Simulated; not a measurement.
# Stretching the linear Pr chain, moments started antiparallel, part 2 of 3

Wanted: energy, moment and open channels of the linear Pr chain, moments started antiparallel from 12 % compression to 30 % stretch.

DFT PBE, plane waves, PAW; relaxation of a chain's period (the session's first sound run).

So far, absolute moment (μB): step 2 (relaxing the period) 4.50.

In doubt: warnings of the run leave room for a lower electronic state, so energies may not be the lowest and differences between runs may mislead; a part-filled 4f shell, where there is one, can sit in one of many states, so energies may not be the lowest and differences between runs may mislead.

### Step 3. At a set period, period over the relaxed period 0.88, k-mesh 1×1×17

This step: DFT PBE, plane waves, PAW; channels and complex bands of a perfect chain.

The period is set to 0.88 times the relaxed one: shorter bonds widen the bands.

The cell differs from the one that the last finished run ended in (c 5.584 → 4.914 Å).

Contents of input.yaml:

```yaml
crystal:
  lattice:
    - [7.5, 0.0, 0.0]
    - [0.0, 7.5, 0.0]
    - [0.0, 0.0, 4.914129293]
  atoms:
    - { symbol: Pr, position: [0.5, 0.5, 0.0], spin: 2.17 }
    - { symbol: Pr, position: [0.5, 0.5, 0.5], spin: -2.17 }
magnetization:
  spin_polarized: true
kpoints:
  mp_grid: { grid: [1, 1, 17] }
scf:
  occupations: { method: fermi_dirac, width: 0.05 }
hamiltonian:
  xc: pbe
output:
  transmission:
    e_range: [-2, 2]
    de: 0.035
    kmesh: [1, 1]
    reduced_basis: true
    leads: [[0, 0]]
  stress: true
```

Launch:

```sh
> dft run input.yaml --threads 4 --pin off --max-ram 8192MiB --backend cpu --events-out ev --progress --plain --runs-dir out
```

Numbers of over 12 decimals in the logs are rounded to 6 here.

Log:

```text
[...]
Crystal: 2 atoms, lattice volume = 276.420 Å³
Basis set: ecut = 420 eV, 5401 PW (Γ)
Bands: 30, of which v1, the nominal top of the filled ones, is band 13 counted from 1 (12 counted from 0)
Symmetry: 16 space group operations
[...]
k-points: 9 of 17
[...]
Starting moments: Σ|m| = 4.34 μB on 2 of 2 sites
[...]
SCF iter   1: F=—  HF=-13874.131746 eV  |F-HF|=—  |Δ(HF+E_count)|=         —  Δρ=3.51e-2 (↑3.51e-2 ↓3.51e-2)  dr2=1.70e1  dr2_m=1.47e0  M=-0.000 μB ∫|m|=2.459 μB  β_m=0.30  ethr=3.10e-3  ⟨swp⟩=6.3  Hψ=2496  notcnv=0  defer=4
[...]
SCF iter  35: F=-13864.302074 eV  HF=-13864.302074 eV  |F-HF|=8.16e-9  |Δ(HF+E_count)|=   1.02e-9  Δρ=1.10e-6 (↑9.42e-7 ↓1.10e-6)  dr2=8.38e-9  dr2_m=1.26e-9  M=-0.869 μB ∫|m|=3.860 μB  ethr=6.94e-11  ⟨swp⟩=1.7  Hψ=1469  notcnv=0
SCF 1 converged in 35 iterations: F = -13864.302074 eV  dr2 = 8.38e-9
[...]
transmission: 14 of 84 steps passed
transmission: 21 of 84 steps passed
[...]
transmission: 84 of 84 steps passed
Symmetry: 8 space group operations
SCF iter   1: F=—  HF=-13874.131746 eV  |F-HF|=—  |Δ(HF+E_count)|=         —  Δρ=3.51e-2 (↑3.51e-2 ↓3.51e-2)  dr2=1.70e1  dr2_m=1.47e0  M=-0.000 μB ∫|m|=2.459 μB  β_m=0.30  ethr=3.10e-3  ⟨swp⟩=6.3  Hψ=2496  notcnv=0  defer=4
[...]
SCF iter   8: F=—  HF=-13864.087568 eV  |F-HF|=—  |Δ(HF+E_count)|=         —  Δρ=8.04e-3 (↑8.04e-3 ↓8.04e-3)  dr2=7.32e-2  dr2_m=7.32e-2  M=-0.000 μB ∫|m|=3.699 μB  β_m=0.72  ethr=3.15e-5  ⟨swp⟩=2.0  Hψ=1024  notcnv=0  defer=56
[...]
iteration 8: the lowest order of the open f orbitals that was found in this iteration's bands is taken; the next order that was found lies 3 meV over it there
SCF iter   9: F=—  HF=-13864.333242 eV  |F-HF|=—  |Δ(HF+E_count)|=         —  Δρ=3.11e-3 (↑3.11e-3 ↓3.11e-3)  dr2=2.15e-2  dr2_m=1.27e-2  M=-0.000 μB ∫|m|=3.732 μB  β_m=0.72  ethr=3.15e-5  ⟨swp⟩=3.8  Hψ=1148  notcnv=0  defer=56
[...]
SCF iter  37: F=-13864.459600 eV  HF=-13864.459600 eV  |F-HF|=8.80e-8  |Δ(HF+E_count)|=   1.27e-8  Δρ=3.98e-6 (↑3.05e-6 ↓3.98e-6)  dr2=8.78e-8  dr2_m=1.38e-8  M=0.118 μB ∫|m|=3.621 μB  ethr=8.71e-11  ⟨swp⟩=10.0  Hψ=2630  notcnv=0
SCF 2 converged in 37 iterations: F = -13864.459600 eV  dr2 = 8.78e-8
[...]
transmission: 14 of 84 steps passed
transmission: 21 of 84 steps passed
[...]
transmission: 84 of 84 steps passed
Symmetry: 4 space group operations
[...]
the translation (0, 0, 0.5) carries every atom to within crystal.symmetry.tolerance of an atom of its element with the starting moment reversed, but both spin channels are solved: the run starts from a saved state that isn't shown to keep it, or this solve from the single point that its walk made first
[...]
SCF iter   9: F=-13864.460851 eV  HF=-13864.460851 eV  |F-HF|=1.32e-8  |Δ(HF+E_count)|=  4.67e-10  Δρ=2.69e-6 (↑2.69e-6 ↓1.86e-6)  dr2=1.22e-8  dr2_m=9.76e-9  M=0.119 μB ∫|m|=3.618 μB  ethr=4.27e-11  ⟨swp⟩=1.0  Hψ=1690  notcnv=0
SCF 3 converged in 9 iterations: F = -13864.460851 eV  dr2 = 1.22e-8
[...]
SCF iter   2: F=-13864.460851 eV  HF=-13864.460851 eV  |F-HF|=3.47e-9  |Δ(HF+E_count)|=   1.24e-9  Δρ=2.09e-6 (↑1.42e-6 ↓2.09e-6)  dr2=5.36e-9  dr2_m=6.85e-9  M=0.119 μB ∫|m|=3.618 μB  ethr=4.71e-11  ⟨swp⟩=5.5  Hψ=1489  notcnv=0
SCF 4 converged in 2 iterations: F = -13864.460851 eV  dr2 = 5.36e-9
transmission: 14 of 84 steps passed
transmission: 21 of 84 steps passed
[...]
transmission: 84 of 84 steps passed
[...]
SCF iter   7: F=-13864.460851 eV  HF=-13864.460851 eV  |F-HF|=4.53e-10  |Δ(HF+E_count)|=  9.00e-10  Δρ=2.67e-7 (↑2.67e-7 ↓2.46e-7)  dr2=4.78e-10  dr2_m=6.93e-11  M=0.119 μB ∫|m|=3.618 μB  ethr=3.48e-10  ⟨swp⟩=1.0  Hψ=1152  notcnv=0
an SCF along what the orbitals of the run's state read of its open shells (or to have them read: on a GPU, or by another smearing), with 12 of the crystal's symmetry operations given up, reached no lower state that the run goes on to. This is no proof of a minimum
Symmetry: 2 space group operations
[...]
SCF iter   7: F=-13864.465992 eV  HF=-13864.465992 eV  |F-HF|=1.27e-8  |Δ(HF+E_count)|=  1.71e-10  Δρ=1.45e-6 (↑1.12e-6 ↓1.45e-6)  dr2=1.70e-8  dr2_m=1.51e-9  M=0.309 μB ∫|m|=3.575 μB  ethr=6.52e-11  ⟨swp⟩=1.0  Hψ=1743  notcnv=0
SCF 5 converged in 7 iterations: F = -13864.465992 eV  dr2 = 1.70e-8
[...]
SCF iter   2: F=-13864.465992 eV  HF=-13864.465992 eV  |F-HF|=7.84e-9  |Δ(HF+E_count)|=  2.55e-11  Δρ=1.32e-6 (↑8.72e-7 ↓1.32e-6)  dr2=1.04e-8  dr2_m=1.40e-9  M=0.309 μB ∫|m|=3.575 μB  ethr=6.53e-11  ⟨swp⟩=6.4  Hψ=1418  notcnv=0
SCF 6 converged in 2 iterations: F = -13864.465992 eV  dr2 = 1.04e-8
transmission: 14 of 84 steps passed
transmission: 21 of 84 steps passed
[...]
transmission: 84 of 84 steps passed
[...]
SCF iter   5: F=-13864.465992 eV  HF=-13864.465992 eV  |F-HF|=1.49e-8  |Δ(HF+E_count)|=   1.22e-8  Δρ=2.20e-6 (↑2.20e-6 ↓2.16e-6)  dr2=2.07e-8  dr2_m=7.07e-9  M=0.309 μB ∫|m|=3.575 μB  ethr=3.85e-10  ⟨swp⟩=2.1  Hψ=1376  notcnv=0
[...]
SCF converged after 2 iterations
Stability not told: the SCF's own minimisation came to no verdict on its close; the lowest value that the minimisation read is 8.7e-3 (residual 1.1e-2): no lower mode is shown, and none is ruled out
Magnetization: 0.3086 μB (13.1543 up, 12.8457 down)
Absolute magnetization: 3.5726 μB (∫|ρ↑−ρ↓|, with the PAW one-centre terms)
[...]
Per-site moments (μB) at R_I (Å): [(1.716182, 1.013539), (-1.400520, 1.013539)]
Free energy (F): -13864.465992 eV
[...]
Internal energy: -13864.364393 eV  (E = F + TS)
E sigma→0 (E₀):  -13864.415193 eV
Entropy (-TS):   -0.101598 eV (-50.799 meV/atom)
Fermi energy:    0.651653 eV
[...]
--- Stress (GPa, compression-positive) ---
       -0.709262      -0.001441      -0.015024
       -0.001439      -0.709378      -0.014928
       -0.015023      -0.014932       4.784265
  P = ⅓ Tr σ = 1.1219 GPa (11.219 kbar)
--- Band table (eV; the first three rows and the last of 18) ---
  k-point 0 ↑: bands = [... 9 lower, -1.0196, -0.5843, 0.5047, 0.5561, 0.6016, 0.8299, 1.0593, 1.0764, ... 13 higher]
  k-point 1 ↑: bands = [... 9 lower, -0.9824, -0.5634, 0.5059, 0.5572, 0.6042, 0.8389, 1.0581, 1.0633, ... 13 higher]
  k-point 2 ↑: bands = [... 9 lower, -0.8744, -0.5032, 0.5107, 0.5602, 0.6128, 0.8639, 1.0434, 1.0762, ... 13 higher]
  k-point 8 ↓: bands = [... 9 lower, 0.3736, 0.4266, 0.4921, 0.5569, 0.9122, 0.9357, 1.0831, 1.1117, ... 13 higher]
--- Transmission ---
  basis      : 497 plane waves across, 7 finite elements along
  points     : 1, standing for a mesh of 1 x 1
  filling    : by the input's occupations and mesh, since the crystals that have channels conduct as metals do. If one of these is a semiconductor, that mesh has misplaced its level
  energies   : 115 from -2.000000 to 1.990000 eV about the Fermi level, 0.035000 eV apart; the leads are filled to 0.000000 eV, and channels, transmission and decay are at -0.005000 eV
  crystal 0  : Pr2, at the sites [0, 0], period 4.9141 Å: whole cells are its period
    offset         : up to 0.0000 Å between an atom of the period and one for which it stands
    filled         : 32.0 meV over the level at which it is neutral
    channels       : 1.000000e0 up, 0.000000e0 down
    conductance    : 7.0979e13 S/m² at 300 K; may be off by some 0.2 % by where its bands' edges are placed, 9.9 % from the distance to neutral
    slowest decay  : 0.1622 /Å at (0.0000, 0.0000)
```

It took 8 min on 4 threads of Arm Neoverse V2, shared host; peak memory 0.85 GiB; 29 min of CPU time.

In the SCF lines HF is the Harris–Foulkes energy and dr2 the Hartree energy of the density residual, in eV; the loop may stop once dr2 is under the threshold and the program's other checks hold. Hψ counts applications of the Hamiltonian.

Numbers from this step:

- energy at zero smearing: -13864.4152 eV
- total moment: 0.3086 μB
- absolute moment: 3.573 μB
- channels at the energy nearest the Fermi level, spin up: 1
- channels at the energy nearest the Fermi level, spin down: 0
- conductance of the lead as this run defines it: 0.5153 G₀
- slowest decay in the lead at the energy nearest the Fermi level: 0.1622 Å⁻¹
- band gap: 0 eV

Table of open channels of the lead by energy, zero at the Fermi level:

```csv
energy (eV),spin up,spin down
-1.790,0,0
-1.615,2,1
-1.405,2,2
-1.195,3,3
-0.985,3,3
-0.810,3,3
-0.600,3,3
-0.390,1,2
-0.215,1,1
-0.005,1,0
0.205,1,1
0.415,3,1
0.590,2,2
0.800,1,2
1.010,1,1
1.185,1,1
1.395,1,0
1.605,2,0
1.815,2,2
```

Site moment by atom:

```
atom  site moment (μB)
 Pr1              1.72
 Pr2             -1.40
```

At the computed energy nearest the Fermi level there are 1 spin-up and 0 spin-down channels, and the thermal average gives 0.515 G₀.

### Step 4. At a set period, period over the relaxed period 0.92, k-mesh 1×1×16

The period is set to 0.92 times the relaxed one: shorter bonds widen the bands.

The cell differs from the one that the last finished run ended in (c 4.914 → 5.137 Å).

input.yaml, as its differences from that of step 3:

```diff
@@ -4,3 +4,3 @@
     - [0.0, 7.5, 0.0]
-    - [0.0, 0.0, 4.914129293]
+    - [0.0, 0.0, 5.1374988063]
   atoms:
@@ -11,3 +11,3 @@
 kpoints:
-  mp_grid: { grid: [1, 1, 17] }
+  mp_grid: { grid: [1, 1, 16] }
 scf:
```

Log:

```text
[...]
Crystal: 2 atoms, lattice volume = 288.984 Å³
Basis set: ecut = 420 eV, 5689 PW (Γ)
Bands: 30, of which v1, the nominal top of the filled ones, is band 13 counted from 1 (12 counted from 0)
Symmetry: 16 space group operations
[...]
k-points: 9 of 16
[...]
Starting moments: Σ|m| = 4.34 μB on 2 of 2 sites
[...]
--- Transmission ---
  basis      : 497 plane waves across, 7 finite elements along
  points     : 1, standing for a mesh of 1 x 1
[...]
crystal 0  : Pr2, at the sites [0, 0], period 5.1375 Å: whole cells are its period
[...]
filled         : 15.9 meV over the level at which it is neutral
    channels       : 3.000000e0 up, 1.000000e0 down
[...]
[key lines of the parts left out:]
SCF converged after 67 iterations
Magnetization: -0.2234 μB (12.8883 up, 13.1117 down)
Free energy (F): -13864.676298 eV
Fermi energy:    0.530226 eV
P = ⅓ Tr σ = 0.0095 GPa (0.095 kbar)
```

It took 3.7 min on 4 threads; peak memory 0.84 GiB.

At the computed energy nearest the Fermi level there are 3 spin-up and 1 spin-down channels, and the thermal average gives 1.77 G₀.

Between step 3 and this run (period over the relaxed period 0.92 and k-mesh 1×1×16) the value for the conductance of the lead as this run defines it moves from 0.515 G₀ to 1.77 G₀ (+243 %).

### Step 5. The chain at a fixed length, period over the relaxed period 0.96, k-mesh 1×1×15

The period is set to 0.96 times the relaxed one: shorter bonds widen the bands.

The cell differs from the one that the last finished run ended in (c 5.137 → 5.361 Å).

input.yaml, as its differences from that of step 4:

```diff
@@ -4,3 +4,3 @@
     - [0.0, 7.5, 0.0]
-    - [0.0, 0.0, 5.1374988063]
+    - [0.0, 0.0, 5.3608683196]
   atoms:
@@ -11,3 +11,3 @@
 kpoints:
-  mp_grid: { grid: [1, 1, 16] }
+  mp_grid: { grid: [1, 1, 15] }
 scf:
```

Log:

```text
[...]
Crystal: 2 atoms, lattice volume = 301.549 Å³
Basis set: ecut = 420 eV, 5929 PW (Γ)
Bands: 30, of which v1, the nominal top of the filled ones, is band 13 counted from 1 (12 counted from 0)
Symmetry: 16 space group operations
[...]
k-points: 8 of 15
[...]
Starting moments: Σ|m| = 4.34 μB on 2 of 2 sites
[...]
--- Transmission ---
  basis      : 497 plane waves across, 7 finite elements along
  points     : 1, standing for a mesh of 1 x 1
[...]
crystal 0  : Pr2, at the sites [0, 0], period 5.3609 Å: whole cells are its period
[...]
filled         : 14.8 meV over the level at which it is neutral
    channels       : 1.000000e0 up, 4.000000e0 down
[...]
[key lines of the parts left out:]
SCF converged after 29 iterations
Magnetization: 0.4111 μB (13.2056 up, 12.7944 down)
Free energy (F): -13864.752130 eV
Fermi energy:    0.339777 eV
P = ⅓ Tr σ = -0.3238 GPa (-3.238 kbar)
```

The job ended after 3.1 min (4 threads; peak memory 0.84 GiB; 11 min of CPU time).

At the computed energy nearest the Fermi level there are 1 spin-up and 4 spin-down channels, and the thermal average gives 2.41 G₀.

For the conductance of the lead as this run defines it, step 3 gave 0.515 G₀; this run, with period over the relaxed period 0.96 and k-mesh 1×1×15, gives 2.41 G₀ (+367 %).

### Step 6. The chain at a fixed length, period over the relaxed period 1, k-mesh 1×1×15

The period is set to 1.0 times the relaxed one, as the point of reference.

input.yaml, as its differences from that of step 5:

```diff
@@ -4,3 +4,3 @@
     - [0.0, 7.5, 0.0]
-    - [0.0, 0.0, 5.3608683196]
+    - [0.0, 0.0, 5.584237833]
   atoms:
```

Log:

```text
[...]
Crystal: 2 atoms, lattice volume = 314.113 Å³
Basis set: ecut = 420 eV, 6195 PW (Γ)
Bands: 30, of which v1, the nominal top of the filled ones, is band 13 counted from 1 (12 counted from 0)
Symmetry: 16 space group operations
[...]
k-points: 8 of 15
[...]
Starting moments: Σ|m| = 4.34 μB on 2 of 2 sites
[...]
--- Transmission ---
  basis      : 497 plane waves across, 7 finite elements along
  points     : 1, standing for a mesh of 1 x 1
[...]
crystal 0  : Pr2, at the sites [0, 0], period 5.5842 Å: whole cells are its period
[...]
filled         : 13.2 meV over the level at which it is neutral
    channels       : 4.000000e0 up, 4.000000e0 down
[...]
[key lines of the parts left out:]
SCF converged after 2 iterations
Magnetization: -0.0000 μB (13.0000 up, 13.0000 down)
Free energy (F): -13864.783507 eV
Fermi energy:    0.277185 eV
P = ⅓ Tr σ = -0.4180 GPa (-4.180 kbar)
```

The job ended after 3.3 min (4 threads; peak memory 0.82 GiB).

At the computed energy nearest the Fermi level there are 4 spin-up and 4 spin-down channels, and the thermal average gives 3.84 G₀.

Between step 5 and this run (period over the relaxed period 1) the value for the conductance of the lead as this run defines it moves from 2.41 G₀ to 3.84 G₀ (+60 %).

### Step 7. The chain at a fixed length, period over the relaxed period 1.04, k-mesh 1×1×14

The period is set to 1.04 times the relaxed one: longer bonds narrow the bands.

The cell differs from the one that the last finished run ended in (c 5.584 → 5.808 Å).

input.yaml, as its differences from that of step 6:

```diff
@@ -4,3 +4,3 @@
     - [0.0, 7.5, 0.0]
-    - [0.0, 0.0, 5.584237833]
+    - [0.0, 0.0, 5.8076073463]
   atoms:
@@ -11,3 +11,3 @@
 kpoints:
-  mp_grid: { grid: [1, 1, 15] }
+  mp_grid: { grid: [1, 1, 14] }
 scf:
```

Log:

```text
[...]
Crystal: 2 atoms, lattice volume = 326.678 Å³
Basis set: ecut = 420 eV, 6411 PW (Γ)
Bands: 30, of which v1, the nominal top of the filled ones, is band 13 counted from 1 (12 counted from 0)
Symmetry: 16 space group operations
[...]
k-points: 8 of 14
[...]
Starting moments: Σ|m| = 4.34 μB on 2 of 2 sites
[...]
--- Transmission ---
  basis      : 497 plane waves across, 8 finite elements along
  points     : 1, standing for a mesh of 1 x 1
[...]
crystal 0  : Pr2, at the sites [0, 0], period 5.8076 Å: whole cells are its period
[...]
filled         : 16.4 meV over the level at which it is neutral
    channels       : 4.000000e0 up, 4.000000e0 down
[...]
[key lines of the parts left out:]
SCF converged after 2 iterations
Magnetization: 0.0000 μB (13.0000 up, 13.0000 down)
Free energy (F): -13864.769001 eV
Fermi energy:    0.199939 eV
P = ⅓ Tr σ = -0.6232 GPa (-6.232 kbar)
```

Elapsed: 3.5 min, on 4 threads; peak memory 0.83 GiB; 13 min of CPU time.

At the computed energy nearest the Fermi level there are 4 spin-up and 4 spin-down channels, and the thermal average gives 3.70 G₀. The change of length costs 0.012 eV a cell and leaves an absolute moment of 4.69 μB a cell.

Between step 3 and this run (period over the relaxed period 1.04 and k-mesh 1×1×14) the value for the conductance of the lead as this run defines it moves from 0.515 G₀ to 3.70 G₀ (+618 %).

### Step 8. At a set period, period over the relaxed period 1.08, k-mesh 1×1×14

The period is set to 1.08 times the relaxed one: longer bonds narrow the bands.

The cell differs from the one that the last finished run ended in (c 5.808 → 6.031 Å).

input.yaml, as its differences from that of step 7:

```diff
@@ -4,3 +4,3 @@
     - [0.0, 7.5, 0.0]
-    - [0.0, 0.0, 5.8076073463]
+    - [0.0, 0.0, 6.0309768596]
   atoms:
```

Log:

```text
[...]
Crystal: 2 atoms, lattice volume = 339.242 Å³
Basis set: ecut = 420 eV, 6637 PW (Γ)
Bands: 30, of which v1, the nominal top of the filled ones, is band 13 counted from 1 (12 counted from 0)
Symmetry: 16 space group operations
[...]
k-points: 8 of 14
[...]
Starting moments: Σ|m| = 4.34 μB on 2 of 2 sites
[...]
--- Transmission ---
  basis      : 497 plane waves across, 8 finite elements along
  points     : 1, standing for a mesh of 1 x 1
[...]
crystal 0  : Pr2, at the sites [0, 0], period 6.0310 Å: whole cells are its period
[...]
filled         : 18.0 meV over the level at which it is neutral
    channels       : 3.000000e0 up, 3.000000e0 down
[...]
[key lines of the parts left out:]
SCF converged after 2 iterations
Magnetization: -0.0001 μB (13.0000 up, 13.0000 down)
Free energy (F): -13864.713408 eV
Fermi energy:    0.140811 eV
P = ⅓ Tr σ = -0.7360 GPa (-7.360 kbar)
```

It took 3.9 min on 4 threads; peak memory 0.87 GiB; 15 min of CPU time.

At the computed energy nearest the Fermi level there are 3 spin-up and 3 spin-down channels, and the thermal average gives 3.14 G₀. The change of length costs 0.067 eV a cell and leaves an absolute moment of 4.88 μB a cell.

Between step 7 and this run (period over the relaxed period 1.08) the value for the conductance of the lead as this run defines it moves from 3.70 G₀ to 3.14 G₀ (-15 %).

[end of part 2 of 3]

[Logs are printed without paths, hosts, clocks, repeated set-up lines and the standing remarks that a program may print on its own settings, such as how far it seeks lower states.]

[Hosts, paths, dates, database ids (printed as entryN), source tags and the programs' standing remarks are cut or masked in the printed files.]
